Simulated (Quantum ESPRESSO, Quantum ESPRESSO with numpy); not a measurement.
Records of electronic-structure calculations.

```
! title: ZnS (4H polytype, cell built by hand): band edges, effective masses and transport
! method: DFT PBEsol, scalar-relativistic, plane waves, GBRV ultrasoft pseudopotentials
! program: Quantum ESPRESSO 7.5 and Quantum ESPRESSO with numpy post-processing
! settings of one run: cutoff 45 Ry, 9×9×2 k-mesh, fixed occupations, SCF threshold 1.00e-11 Ry
! cost: 6 runs, 15 min in all on 4 MPI ranks of Arm Neoverse V2, shared host (the runs of this entry)
! notes: Semilocal functionals usually give gaps that are too small, and light masses that are too light along with them. The cell was built by hand with ideal stacking and relaxed free-standing, without a substrate.
! gap: 2.131 eV, direct
! valence-band maximum: Γ
! conduction-band minimum: Γ
! electron masses (mₑ): 0.161, 0.173, 0.173
! hole masses along [100], from the top branch down (mₑ): 1.54, 0.166, 1.33
! hole masses along [001], from the top branch down (mₑ): 1.47, 1.47, 0.141
! Seebeck coefficient at 300 K, p-type 1e19 cm⁻³ (x, y, z): 364, 364, 384 µV/K
CELL_PARAMETERS angstrom
3.78056 0.00000 0.00000
-1.89028 3.27406 0.00000
0.00000 0.00000 12.37978
ATOMIC_POSITIONS crystal
Zn 0.66667 0.33333 0.00007
Zn 0.00000 0.00000 0.25015
Zn 0.33333 0.66667 0.50007
Zn 0.00000 0.00000 0.75015
S 0.66667 0.33333 0.18757
S 0.00000 0.00000 0.43721
S 0.33333 0.66667 0.68757
S 0.00000 0.00000 0.93721
```

[Launcher and loader lines and one remark on files are left out of these logs.]

[Logs are printed without paths, hosts, clocks, repeated set-up lines and the standing remarks that a program may print on its own settings, such as how far it seeks lower states.]

[Hosts, paths, dates, database ids (printed as entryN), source tags and the programs' standing remarks are cut or masked in the printed files.]
